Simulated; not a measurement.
# Simulated XPS, UPS and emission spectra of Tc

What would valence photoemission of Tc look like, and what sets its shape?

Program: an electronic-structure code. Level of theory: DFT, r2SCAN, plane-wave PAW, default files, scalar-relativistic, in the first sound run; inputs show where later runs differ. Results are calculated unless marked as measured.

### Step 1. Starting point

It takes space group P6_3/mmc (No. 194, hexagonal). The conventional cell has a = 2.739 Å, b = 2.739 Å, c = 8.770 Å, α = 90.00°, β = 90.00°, γ = 120.00°. Tc has 12 Tc at 2.70 to 2.74 Å nearest. Nearest to Tc lie 12 Tc at 2.70 to 2.74 Å.

### Step 2. The base run

First the ground state, then the DOS by atom and shell, which the cross sections turn into spectra. The DOS is taken on a denser mesh than the density.

input.yaml

```yaml
crystal:
  lattice:
    - [2.7393552909, 0.0, 0.0]
    - [-1.3696776454, 2.3723512719, 0.0]
    - [0.0, 0.0, 8.76968444]
  atoms:
    - { symbol: Tc, position: [0.6666666667, 0.3333333333, 0.75] }
    - { symbol: Tc, position: [0.0, 0.0, 0.5] }
    - { symbol: Tc, position: [0.3333333333, 0.6666666667, 0.25] }
    - { symbol: Tc, position: [0.0, 0.0, 0.0] }
kpoints:
  mp_grid: { grid: [18, 18, 4] }
  band_path:
    path:
      - [[0.0, 0.0, 0.0], [0.5, 0.0, 0.0], [0.333333, 0.333333, 0.0], [0.0, 0.0, 0.0], [0.0, 0.0, 0.5], [0.5, 0.0, 0.5], [0.333333, 0.333333, 0.5], [0.0, 0.0, 0.5]]
      - [[0.5, 0.0, 0.5], [0.5, 0.0, 0.0]]
      - [[0.333333, 0.333333, 0.5], [0.333333, 0.333333, 0.0]]
    npoints: 10
scf:
  occupations: { method: fermi_dirac, width: 0.05 }
  n_extra_bands: 12
hamiltonian:
  xc: r2scan
  pseudopotentials: { kind: paw }
output:
  forces: true
  stress: true
  dos:
    projected: true
    de: 0.05
    e_range: [-28, 12]
    nscf_kmesh: { grid: [24, 24, 8] }
  fatbands: true
  write_density: true
  write_potential: true
  elf: true
  volumetric_format: npy
```

Launch:

```console
> dft run input.yaml --threads 2 --pin off --max-ram 4096MiB --backend cpu --events-out ev --progress --plain --runs-dir out
```

Numbers of over 12 decimals in the logs are rounded to 6 here.

What it wrote:

```text
scf.n_extra_bands = 12 over 30 filled bands (N_el = 60.0): the run solves 42 bands
Engine: dft, aarch64-unknown-linux-gnu
Pseudopotentials: kind: paw
Pseudopotential: Tc, paw, valence charge 15, recommended cutoff 500 eV (normal), Tc.paw
Functional definition: r2SCAN
  parameter k0 = 0.174
  parameter k1 = 0.065
  parameter a1 = 4.9479
  exchange = r2scan_x(k0 = k0, k1 = k1, a1 = a1)
  correlation = r2scan_c
Crystal: 4 atoms, lattice volume = 56.992 Å³
Basis set: ecut = 500 eV, 1399 PW (Γ), exchange–correlation on 80×80×256 points (64 copies of the dense FFT grid, shifted against one another)
Bands: 42, of which v1, the nominal top of the filled ones, is band 30 counted from 1 (29 counted from 0)
Symmetry: 24 space group operations
Space group: P63/mmc (ITA 194), of the structure as read, at distance tolerance 3.8e-5 Å
k-points: 111 of 1296
Non-local potential: Tc, projectors of the file, l = 0: 3, l = 1: 3, l = 2: 2, l = 3: 2
PAW form: soft (Blöchl's): semilocal exchange-correlation on the pseudo side does not see the compensation charge
PAW frozen core: Tc, regenerated for the run's functional (the file was generated under x = pbe(κ = 0.804, μ = 0.219515), c = pbe(β = 0.066725))
PAW one-centre angular grid: Tc, 590 points (default); XC on 160 Gauss nodes
Initial density: superposition of atomic densities (chi_scale 0.1, normalization cell)
Initial wavefunctions: pseudopotential atomic-orbital guess
Functional: x = r2scan, c = r2scan; τ floored in thin density (d = 2e-4 eV/Å³)
SCF iter   1: F=—  HF=-21638.935031 eV  |F-HF|=—  |Δ(HF+E_count)|=         —  Δρ=6.09e-2  dr2=1.97e0  dr2_τ=2.39e-1  ethr=3.10e-3  ⟨swp⟩=5.1  Hψ=15757  notcnv=0  defer=55
preconditioner: auto → Kerker (q_TF=auto, 2.752 Å⁻¹)  [metal: Δε(μ)=0.007 eV  Ē_g=7.886 eV  σ=0.050 eV  W_gap=0.04  n_scr=24 (ndim 8)  ℏωp=26.0 eV  f_vac=0.000  D(μ)=3.40/eV (n_scr^D=38)]
SCF iter   2: F=—  HF=-21638.446196 eV  |F-HF|=—  |Δ(HF+E_count)|=   4.89e-1  Δρ=2.76e-2  dr2=3.89e-1  dr2_τ=6.43e-2  ethr=3.10e-3  ⟨swp⟩=2.9  Hψ=8564  notcnv=0  defer=342
SCF iter   3: F=—  HF=-21638.396640 eV  |F-HF|=—  |Δ(HF+E_count)|=   4.96e-2  Δρ=8.18e-3  dr2=4.86e-2  dr2_τ=1.22e-2  ethr=6.48e-4  ⟨swp⟩=2.5  Hψ=8144  notcnv=0  defer=342
SCF iter   4: F=—  HF=-21638.400511 eV  |F-HF|=—  |Δ(HF+E_count)|=   3.87e-3  Δρ=6.33e-3  dr2=4.63e-2  dr2_τ=1.06e-2  ethr=8.11e-5  ⟨swp⟩=2.4  Hψ=6263  notcnv=0  defer=342
SCF iter   5: F=—  HF=-21638.398927 eV  |F-HF|=—  |Δ(HF+E_count)|=   1.58e-3  Δρ=2.23e-3  dr2=5.52e-3  dr2_τ=8.63e-5  ethr=7.71e-5  ⟨swp⟩=1.0  Hψ=4340  notcnv=0  defer=342
SCF iter   6: F=—  HF=-21638.398842 eV  |F-HF|=—  |Δ(HF+E_count)|=   8.50e-5  Δρ=4.73e-4  dr2=2.58e-4  dr2_τ=2.97e-6  ethr=9.20e-6  ⟨swp⟩=1.0  Hψ=4330  notcnv=0  defer=342
SCF iter   7: F=—  HF=-21638.398847 eV  |F-HF|=—  |Δ(HF+E_count)|=   4.46e-6  Δρ=8.43e-5  dr2=9.79e-6  dr2_τ=3.58e-7  ethr=4.30e-7  ⟨swp⟩=1.1  Hψ=4378  notcnv=0  defer=342
SCF iter   8: F=—  HF=-21638.398847 eV  |F-HF|=—  |Δ(HF+E_count)|=   1.12e-7  Δρ=1.06e-5  dr2=6.38e-8  dr2_τ=4.83e-9  ethr=1.67e-10  ⟨swp⟩=12.7  Hψ=30387  notcnv=0
SCF iter   9: F=-21638.398847 eV  HF=-21638.398847 eV  |F-HF|=6.33e-10  |Δ(HF+E_count)|=   2.99e-8  Δρ=1.94e-6  dr2=1.52e-9  dr2_τ=5.43e-10  ethr=1.06e-10  ⟨swp⟩=5.4  Hψ=24103  notcnv=0
SCF 1 converged in 9 iterations: F = -21638.398847 eV  dr2 = 1.52e-9
  greatest PAW one-centre occupation: 0.987 electrons in one spin orbital (limit 2), on the Tc atom at site 2 (counted from 0), in its partial waves of l = 0
NSCF: frozen V_eff on 93 k-points
NSCF: frozen V_eff on 305 k-points
SCF converged after 9 iterations
Free energy (F): -21638.398847 eV
Harris-Foulkes:  -21638.398847 eV  (|F-HF|=6.33e-10)
Internal energy: -21638.370131 eV  (E = F + TS)
E sigma→0 (E₀):  -21638.384489 eV
Entropy (-TS):   -0.028717 eV (-7.179 meV/atom)
Fermi energy:    22.483582 eV
--- Per-component energies (eV) ---
  E_band       = -245.236083
  E_kinetic    = 2493.415854
  E_local      = -4705.138158  (includes V_loc(G=0)·N_el)
  E_nonlocal   = 1138.800927
  E_hartree    = 1270.594182
  E_xc         = -937.904037
  E_vxc        = -1328.702024  (∫ρ·V_xc dr)
  E_paw        = -13177.719804  (= ΣΔE_a)
  E_vpaw       = -474.743791  (= ΣTr[D̂ρ^β])
  E_aug_tail   = -0.000117  (compensation charges beyond the density's cutoff)
  E_vtau       = 89.943277  (kinetic-family band-sum trace: ∫τ·v_τ [+ j·A + Jᵃ·Aᵃ] dr)
  E_ewald      = -7719.444811
  E_core_change = -0.974167  (= ΣΔE_core)
  E_smearing   = -0.028717  (= −TS)
  E_closure    = -0.000000  (closes the sum)
  Σ components = -21638.398847   (vs F -21638.398847, Δ=0.00e0)
--- Forces (eV/Å), atoms counted from 1 ---
  atom   1  Tc     0.00000000     0.00000000     0.00000000
  atom   2  Tc    -0.00000000     0.00000000     0.00000000
  atom   3  Tc     0.00000000     0.00000000    -0.00000000
  atom   4  Tc    -0.00000000     0.00000000    -0.00000000
  max |Σ_I F_I| component: 2.31e-18 eV/Å
--- Stress (GPa, compression-positive) ---
       -0.908646       0.000000       0.000000
        0.000000      -0.908646      -0.000000
        0.000000      -0.000000      -0.482496
  P = ⅓ Tr σ = -0.7666 GPa (-7.666 kbar)
--- Band table (eV; the first three rows and the last of 111) ---
  k-point 0: bands = [... 26 lower, 20.8629, 21.1427, 21.1427, 21.2379, 21.2379, 22.7704, 22.7704, 23.5090, ... 8 higher]
  k-point 1: bands = [... 26 lower, 21.0286, 21.0286, 21.1120, 21.1120, 21.1339, 22.9292, 22.9292, 23.4632, ... 8 higher]
  k-point 2: bands = [... 26 lower, 20.9066, 20.9066, 20.9066, 20.9066, 22.3713, 22.3713, 23.2411, 23.2411, ... 8 higher]
  k-point 110: bands = [... 26 lower, 20.4444, 20.4444, 22.3533, 22.3533, 23.3225, 23.3225, 25.0048, 25.0048, ... 8 higher]
```

It took 48 s on 2 threads of Arm Neoverse V2, shared host; peak memory 0.78 GiB; 95 s of CPU time.

The column dr2 measures how far the density is from self-consistency, as an energy; F and HF (Harris–Foulkes) agree once it is small.

This step gave:

```
free energy                                    : -21638.3988 eV
energy at zero smearing                        : -21638.3845 eV
smearing term TS                               : 0.02872 eV
Fermi energy                                   : 22.48 eV
symmetry operations                            : 24
pressure                                       : -0.7666 GPa
zero of energy                                 : Fermi level
share of occupied states in no projected shell : 0.0173 of the occupied states in the window
DOS at the Fermi level                         : 3.121 states/eV/cell
```

Electronic bands along the path, in eV, zero at the Fermi level; # counts the bands kept:

| point | #11 | #12 | #13 | #14 | #15 | #16 | #17 | #18 |
| --- | --- | --- | --- | --- | --- | --- | --- | --- |
| Γ | -1.61 | -1.33 | -1.33 | -1.24 | -1.24 | 0.29 | 0.29 | 1.03 |
| halfway | -1.45 | -1.33 | -0.52 | -0.52 | -0.27 | 0.31 | 0.43 | 0.58 |
| M | -0.67 | 0.05 | 0.07 | 2.04 | 3.00 | 3.06 | 3.14 | 3.19 |
| halfway | -0.99 | -0.66 | 0.15 | 0.46 | 0.71 | 2.38 | 2.39 | 2.59 |
| K | -2.02 | -1.97 | -0.14 | -0.14 | 1.32 | 1.32 | 2.35 | 2.42 |
| halfway | -1.63 | -1.19 | -1.10 | -0.48 | -0.10 | 1.10 | 1.28 | 1.39 |
| Γ | -1.61 | -1.33 | -1.33 | -1.24 | -1.24 | 0.29 | 0.29 | 1.03 |
| halfway | -1.45 | -1.45 | -1.36 | -1.36 | -1.34 | 0.45 | 0.45 | 0.99 |
| A | -1.57 | -1.57 | -1.57 | -1.57 | -0.10 | -0.10 | 0.77 | 0.77 |
| halfway | -1.12 | -1.12 | -0.91 | -0.91 | 0.12 | 0.12 | 0.97 | 0.97 |
| L | -0.14 | -0.14 | 0.57 | 0.57 | 2.15 | 2.15 | 3.05 | 3.05 |
| halfway | -0.98 | -0.98 | -0.20 | -0.20 | 1.63 | 1.63 | 2.68 | 2.68 |
| H | -2.03 | -2.03 | -0.12 | -0.12 | 0.85 | 0.85 | 2.53 | 2.53 |
| halfway | -1.46 | -1.46 | -0.66 | -0.66 | 0.15 | 0.15 | 1.18 | 1.18 |
| A | -1.57 | -1.57 | -1.57 | -1.57 | -0.10 | -0.10 | 0.77 | 0.77 |
| jump to L | -0.14 | -0.14 | 0.57 | 0.57 | 2.15 | 2.15 | 3.05 | 3.05 |
| halfway | -0.84 | -0.61 | 1.10 | 1.15 | 1.93 | 2.92 | 3.01 | 3.12 |
| M | -0.67 | 0.05 | 0.07 | 2.04 | 3.00 | 3.06 | 3.14 | 3.19 |
| jump to H | -2.03 | -2.03 | -0.12 | -0.12 | 0.85 | 0.85 | 2.53 | 2.53 |
| halfway | -2.06 | -1.99 | -0.13 | -0.13 | 1.05 | 1.05 | 2.41 | 2.62 |
| K | -2.02 | -1.97 | -0.14 | -0.14 | 1.32 | 1.32 | 2.35 | 2.42 |

Of the projections kept (Tc s, Tc d, not projected), the largest for each band there; the rest of the weight can lie on other orbitals:

| point | #11 | #12 | #13 | #14 | #15 | #16 | #17 | #18 |
| --- | --- | --- | --- | --- | --- | --- | --- | --- |
| Γ | Tc d 1.00 | Tc d 1.00 | Tc d 1.00 | Tc d 1.00 | Tc d 1.00 | Tc d 1.00 | Tc d 1.00 | Tc d 1.00 |
| M | Tc d 0.89 | Tc d 0.99 | Tc d 0.99 | not projected 0.93 | Tc d 1.00 | Tc d 1.00 | not projected 0.99 | Tc d 1.00 |
| K | Tc d 0.94 | Tc d 0.92 | Tc d 0.98 | Tc d 0.98 | Tc d 0.99 | Tc d 0.99 | Tc d 1.00 | Tc d 0.99 |
| Γ | Tc d 1.00 | Tc d 1.00 | Tc d 1.00 | Tc d 1.00 | Tc d 1.00 | Tc d 1.00 | Tc d 1.00 | Tc d 1.00 |
| A | Tc d 1.00 | Tc d 1.00 | Tc d 1.00 | Tc d 1.00 | Tc s 0.62 | Tc s 0.62 | Tc d 1.00 | Tc d 1.00 |
| L | Tc d 0.62 | Tc d 0.62 | Tc d 0.78 | Tc d 0.78 | Tc d 0.99 | Tc d 0.99 | Tc d 1.00 | Tc d 1.00 |

The DOS has structure finer than the step of the table below, so its rows give means over 0.5 eV, whole bins alone (the curve runs from -9.28 to 9.43 eV). Peaks (eV: height): total -4.78: 6.78, -4.47: 6.24, -2.08: 7.60, -1.38: 6.69; Tc 4d -4.78: 5.79, -2.08: 7.03, -1.38: 6.22, 3.02: 5.97; Tc 5s -5.28: 1.17, -0.78: 0.352, 6.12: 0.385; Tc 5p* -1.98: 0.234, -0.57: 0.221, 8.93: 0.559.

* holds the states left over by the projection beside any projected weight of its own. Table of DOS by E, zero at the Fermi level; means over each step; values in states/eV/cell:

| E (eV) | total | Tc 4d | Tc 5s | Tc 5p* |
| --- | --- | --- | --- | --- |
| -8.5 | 0 | 0 | 0 | 0 |
| -8.0 | 0.00408 | 0 | 0.00407 | 8.3e-6 |
| -7.5 | 0.113 | 2.8e-4 | 0.112 | 8.5e-4 |
| -7.0 | 0.222 | 0.00282 | 0.216 | 0.00349 |
| -6.5 | 0.334 | 0.0132 | 0.313 | 0.00756 |
| -6.0 | 0.929 | 0.434 | 0.480 | 0.0149 |
| -5.5 | 3.82 | 2.75 | 1.03 | 0.0420 |
| -5.0 | 5.57 | 4.46 | 1.03 | 0.0693 |
| -4.5 | 5.69 | 4.89 | 0.708 | 0.0874 |
| -4.0 | 3.97 | 3.60 | 0.293 | 0.0822 |
| -3.5 | 3.46 | 3.18 | 0.189 | 0.0963 |
| -3.0 | 4.27 | 3.85 | 0.298 | 0.121 |
| -2.5 | 4.63 | 4.26 | 0.250 | 0.121 |
| -2.0 | 5.80 | 5.32 | 0.291 | 0.183 |
| -1.5 | 5.16 | 4.72 | 0.283 | 0.156 |
| -1.0 | 5.63 | 5.12 | 0.335 | 0.172 |
| -0.5 | 4.73 | 4.23 | 0.301 | 0.198 |
| 0.0 | 3.27 | 2.94 | 0.185 | 0.142 |
| 0.5 | 3.38 | 3.06 | 0.168 | 0.150 |
| 1.0 | 4.05 | 3.77 | 0.136 | 0.145 |
| 1.5 | 3.25 | 3.02 | 0.109 | 0.117 |
| 2.0 | 3.55 | 3.37 | 0.106 | 0.0743 |
| 2.5 | 4.64 | 4.45 | 0.129 | 0.0639 |
| 3.0 | 5.74 | 5.50 | 0.173 | 0.0637 |
| 3.5 | 2.77 | 2.48 | 0.228 | 0.0655 |
| 4.0 | 1.05 | 0.661 | 0.284 | 0.110 |
| 4.5 | 1.04 | 0.546 | 0.331 | 0.165 |
| 5.0 | 1.01 | 0.444 | 0.356 | 0.208 |
| 5.5 | 0.943 | 0.346 | 0.359 | 0.237 |
| 6.0 | 0.964 | 0.290 | 0.368 | 0.306 |
| 6.5 | 0.934 | 0.232 | 0.344 | 0.358 |
| 7.0 | 0.919 | 0.188 | 0.323 | 0.409 |
| 7.5 | 0.883 | 0.148 | 0.292 | 0.442 |
| 8.0 | 0.835 | 0.114 | 0.256 | 0.464 |
| 8.5 | 0.765 | 0.0856 | 0.225 | 0.454 |
| 9.0 | 0.801 | 0.0689 | 0.236 | 0.497 |

Sums over each group's atoms; a table of it gives point samples, which can step over narrow peaks. Table of DOS of the group by E, zero at the Fermi level; values in states/eV:

| E (eV) | Tc1: Tc 4d | Tc2: Tc 4d | Tc2: Tc 5s | Tc1: Tc 5s |
| --- | --- | --- | --- | --- |
| -9 | 0 | 0 | 0 | 0 |
| -8 | 0 | 0 | 6.0e-4 | 5.9e-4 |
| -7 | 0.00127 | 0.00132 | 0.109 | 0.107 |
| -6 | 0.155 | 0.138 | 0.241 | 0.220 |
| -5 | 2.19 | 2.08 | 0.517 | 0.508 |
| -4 | 1.61 | 1.75 | 0.138 | 0.122 |
| -3 | 1.85 | 2.02 | 0.217 | 0.0937 |
| -2 | 3.67 | 2.63 | 0.145 | 0.185 |
| -1 | 2.32 | 2.68 | 0.126 | 0.207 |
| 0 | 1.48 | 1.38 | 0.0915 | 0.0868 |
| 1 | 2.11 | 1.88 | 0.0852 | 0.0566 |
| 2 | 1.56 | 1.94 | 0.0598 | 0.0443 |
| 3 | 2.81 | 2.87 | 0.0686 | 0.103 |
| 4 | 0.320 | 0.336 | 0.145 | 0.139 |
| 5 | 0.218 | 0.229 | 0.183 | 0.176 |
| 6 | 0.140 | 0.148 | 0.187 | 0.179 |
| 7 | 0.0959 | 0.0897 | 0.157 | 0.162 |
| 8 | 0.0599 | 0.0546 | 0.129 | 0.127 |
| 9 | 0.0375 | 0.0333 | 0.131 | 0.122 |

This run's widths, added to any smearing of the DOS itself: Gaussian 0.15 eV, Lorentzian 0.1 eV. Table of intensity by binding energy, zero at the Fermi level; values in % of the maximum within 13 eV:

| binding energy (eV) | 21.2 eV | 100 eV | 250 eV | 1486.7 eV | 8047.8 eV |
| --- | --- | --- | --- | --- | --- |
| -1.0 | 0.970 | 0.987 | 0.972 | 0.975 | 0.903 |
| -0.5 | 2.02 | 2.05 | 2.02 | 2.03 | 1.86 |
| 0.0 | 26.3 | 26.6 | 26.4 | 26.4 | 23.9 |
| 0.5 | 73.0 | 74.1 | 73.1 | 73.4 | 67.3 |
| 1.0 | 85.1 | 86.0 | 85.2 | 85.4 | 77.4 |
| 1.5 | 78.1 | 78.6 | 78.2 | 78.3 | 70.3 |
| 2.0 | 96.3 | 96.4 | 96.3 | 96.4 | 85.3 |
| 2.5 | 76.3 | 76.4 | 76.3 | 76.3 | 67.8 |
| 3.0 | 66.2 | 67.5 | 66.4 | 66.6 | 62.0 |
| 3.5 | 51.9 | 52.3 | 52.0 | 52.0 | 47.0 |
| 4.0 | 60.2 | 61.5 | 60.4 | 60.6 | 56.9 |
| 4.5 | 83.2 | 89.0 | 84.0 | 85.0 | 89.7 |
| 5.0 | 73.4 | 83.3 | 74.8 | 76.5 | 92.2 |
| 5.5 | 48.2 | 59.7 | 49.8 | 51.8 | 74.3 |
| 6.0 | 8.32 | 14.3 | 9.12 | 10.2 | 23.8 |
| 6.5 | 1.53 | 5.67 | 2.09 | 2.84 | 12.8 |
| 7.0 | 0.787 | 3.64 | 1.17 | 1.69 | 8.61 |
| 7.5 | 0.499 | 2.04 | 0.707 | 0.985 | 4.71 |
| 8.0 | 0.355 | 0.498 | 0.375 | 0.400 | 0.709 |
| 8.5 | 0.274 | 0.334 | 0.282 | 0.293 | 0.407 |
| 9.0 | 0.220 | 0.258 | 0.225 | 0.232 | 0.299 |

Maxima picked by a test of local sharpness, so broad peaks and shoulders can be missing; peaks within 0.45 eV of a curve's cut are left out. Valence peaks, by row:

| photon energy (eV) | binding energy (eV) | height (% of the maximum within 13 eV) | main shell | its share (%) |
| --- | --- | --- | --- | --- |
| 21.2 | 4.8 | 88.12 | Tc 4d | 99.86 |
| 21.2 | 4.45 | 84.1 | Tc 4d | 99.87 |
| 21.2 | 3.7 | 60.96 | Tc 4d | 99.88 |
| 21.2 | 2.85 | 68.38 | Tc 4d | 99.87 |
| 21.2 | 2.45 | 78.63 | Tc 4d | 99.88 |
| 21.2 | 2.05 | 100 | Tc 4d | 99.87 |
| 21.2 | 1.25 | 94.92 | Tc 4d | 99.88 |
| 100 | 4.8 | 95.8 | Tc 4d | 87.69 |
| 100 | 4.45 | 89.89 | Tc 4d | 89.19 |
| 100 | 3.75 | 61.52 | Tc 4d | 94.4 |
| 100 | 2.85 | 69.67 | Tc 4d | 93.57 |
| 100 | 2.45 | 78.72 | Tc 4d | 95.24 |
| 100 | 2.05 | 100 | Tc 4d | 95.34 |
| 100 | 1.25 | 95.15 | Tc 4d | 95.12 |
| 250 | 4.8 | 89.18 | Tc 4d | 98.12 |
| 250 | 4.45 | 84.9 | Tc 4d | 98.37 |
| 250 | 3.7 | 61.03 | Tc 4d | 99.21 |
| 250 | 2.85 | 68.55 | Tc 4d | 99.05 |
| 250 | 2.45 | 78.65 | Tc 4d | 99.3 |
| 250 | 2.05 | 100 | Tc 4d | 99.31 |
| 250 | 1.25 | 94.96 | Tc 4d | 99.28 |
| 1487 | 4.8 | 90.51 | Tc 4d | 95.77 |
| 1487 | 4.45 | 85.9 | Tc 4d | 96.31 |
| 1487 | 3.7 | 61.1 | Tc 4d | 98.16 |
| 1487 | 2.85 | 68.78 | Tc 4d | 97.8 |
| 1487 | 2.45 | 78.65 | Tc 4d | 98.36 |
| 1487 | 2.05 | 100 | Tc 4d | 98.37 |
| 1487 | 1.25 | 94.99 | Tc 4d | 98.32 |
| 8048 | 4.85 | 100 | Tc 4d | 66.03 |
| 8048 | 4.45 | 90.29 | Tc 4d | 70.48 |
| 8048 | 3.75 | 55.43 | Tc 4d | 83.15 |
| 8048 | 2.85 | 63.9 | Tc 4d | 80.97 |
| 8048 | 2.45 | 69.63 | Tc 4d | 85.47 |
| 8048 | 2.05 | 88.21 | Tc 4d | 85.78 |
| 8048 | 1.25 | 84.38 | Tc 4d | 85.13 |

Valence density in the ac plane at fractional y = 0.000, with atoms of Tc within 0.2 Å of it. It is the smooth field of the valence electrons, not physical close to the nuclei.

Values in e/Å³, 24 rows by 14 columns, each cell a mean:
```
7.1 7.1 6.0 3.4 1.4 0.6 0.4 0.3 0.4 0.6 1.4 3.4 6.0 7.1
3.7 3.3 2.3 1.3 0.7 0.4 0.3 0.3 0.3 0.4 0.7 1.3 2.3 3.3
0.8 0.8 0.6 0.5 0.4 0.3 0.3 0.3 0.3 0.3 0.4 0.5 0.6 0.8
0.4 0.4 0.4 0.4 0.4 0.4 0.4 0.4 0.4 0.4 0.4 0.4 0.4 0.4
0.3 0.3 0.3 0.4 0.5 0.7 0.9 1.0 0.9 0.7 0.5 0.4 0.3 0.3
0.3 0.3 0.4 0.5 0.7 1.1 1.5 1.7 1.5 1.1 0.7 0.5 0.4 0.3
0.3 0.3 0.4 0.4 0.6 0.9 1.2 1.4 1.2 0.9 0.6 0.4 0.4 0.3
0.3 0.3 0.3 0.4 0.4 0.5 0.6 0.6 0.6 0.5 0.4 0.4 0.3 0.3
0.5 0.5 0.4 0.4 0.4 0.3 0.3 0.3 0.3 0.3 0.4 0.4 0.4 0.5
2.0 1.7 1.3 0.8 0.5 0.4 0.3 0.3 0.3 0.4 0.5 0.8 1.3 1.7
6.1 5.8 4.3 2.4 1.0 0.5 0.4 0.3 0.4 0.5 1.0 2.4 4.3 5.8
6.3 7.2 7.0 4.3 1.8 0.7 0.4 0.4 0.4 0.7 1.8 4.3 7.0 7.2
7.1 7.1 6.0 3.4 1.4 0.6 0.4 0.3 0.4 0.6 1.4 3.4 6.0 7.1
3.7 3.3 2.3 1.3 0.7 0.4 0.3 0.3 0.3 0.4 0.7 1.3 2.3 3.3
0.8 0.8 0.6 0.5 0.4 0.3 0.3 0.3 0.3 0.3 0.4 0.5 0.6 0.8
0.4 0.4 0.4 0.4 0.4 0.4 0.4 0.4 0.4 0.4 0.4 0.4 0.4 0.4
0.3 0.3 0.3 0.4 0.5 0.7 0.9 1.0 0.9 0.7 0.5 0.4 0.3 0.3
0.3 0.3 0.4 0.5 0.7 1.1 1.5 1.7 1.5 1.1 0.7 0.5 0.4 0.3
0.3 0.3 0.4 0.4 0.6 0.9 1.2 1.4 1.2 0.9 0.6 0.4 0.4 0.3
0.3 0.3 0.3 0.4 0.4 0.5 0.6 0.6 0.6 0.5 0.4 0.4 0.3 0.3
0.5 0.5 0.4 0.4 0.4 0.3 0.3 0.3 0.3 0.3 0.4 0.4 0.4 0.5
2.0 1.7 1.3 0.8 0.5 0.4 0.3 0.3 0.3 0.4 0.5 0.8 1.3 1.7
6.1 5.8 4.3 2.4 1.0 0.5 0.4 0.3 0.4 0.5 1.0 2.4 4.3 5.8
6.3 7.2 7.0 4.3 1.8 0.7 0.4 0.4 0.4 0.7 1.8 4.3 7.0 7.2
```
Columns run along a (2.7 Å), rows up along c (8.8 Å). Atoms in or near the plane, at fractional coordinates: Tc at (0.00, 0.50), Tc at (0.00, 0.00).

Electrostatic potential energy in the ac plane at fractional y = 0.000, with atoms of Tc within 0.2 Å of it. With pseudopotentials it is smooth inside the atoms' cores, unlike the true potential.

Ten even steps from '_' (-106 eV) to '@' (23 eV), each cell a mean:
```
____::++%%@@@@@@@@@@%%++::__
++++**%%@@@@@@@@@@@@@@%%**++
@@@@@@@@@@@@@@@@@@@@@@@@@@@@
@@@@@@@@@@@@@@@@@@@@@@@@@@@@
@@@@@@@@@@@@%%%%%%@@@@@@@@@@
@@@@@@@@@@%%######%%@@@@@@@@
@@@@@@@@@@%%%%%%%%%%@@@@@@@@
@@@@@@@@@@@@@@@@@@@@@@@@@@@@
@@@@@@@@@@@@@@@@@@@@@@@@@@@@
####%%@@@@@@@@@@@@@@@@@@%%##
..::==**%%@@@@@@@@@@%%**==::
______==##@@@@@@@@@@##==____
____::++%%@@@@@@@@@@%%++::__
++++**%%@@@@@@@@@@@@@@%%**++
@@@@@@@@@@@@@@@@@@@@@@@@@@@@
@@@@@@@@@@@@@@@@@@@@@@@@@@@@
@@@@@@@@@@@@%%%%%%@@@@@@@@@@
@@@@@@@@@@%%######%%@@@@@@@@
@@@@@@@@@@%%%%%%%%%%@@@@@@@@
@@@@@@@@@@@@@@@@@@@@@@@@@@@@
@@@@@@@@@@@@@@@@@@@@@@@@@@@@
####%%@@@@@@@@@@@@@@@@@@%%##
..::==**%%@@@@@@@@@@%%**==::
______==##@@@@@@@@@@##==____
```
Columns run along a (2.7 Å; values clipped at the 3rd and 97th percentile), rows up along c (8.8 Å). Atoms in or near the plane, at fractional coordinates: Tc at (0.00, 0.50), Tc at (0.00, 0.00).

[end of part 1 of 3]

[Logs are printed without paths, hosts, clocks, repeated set-up lines and the standing remarks that a program may print on its own settings, such as how far it seeks lower states.]

[Hosts, paths, dates, database ids (printed as entryN), source tags and the programs' standing remarks are cut or masked in the printed files.]

[Maps of the electrostatic potential energy from the program leave out the sawtooth potential of an applied field or a dipole correction, so their vacuum need not be flat; work functions include it.]

[Peak lists hold at most the 14 tallest peaks of each spectrum; further lines can be left out.]
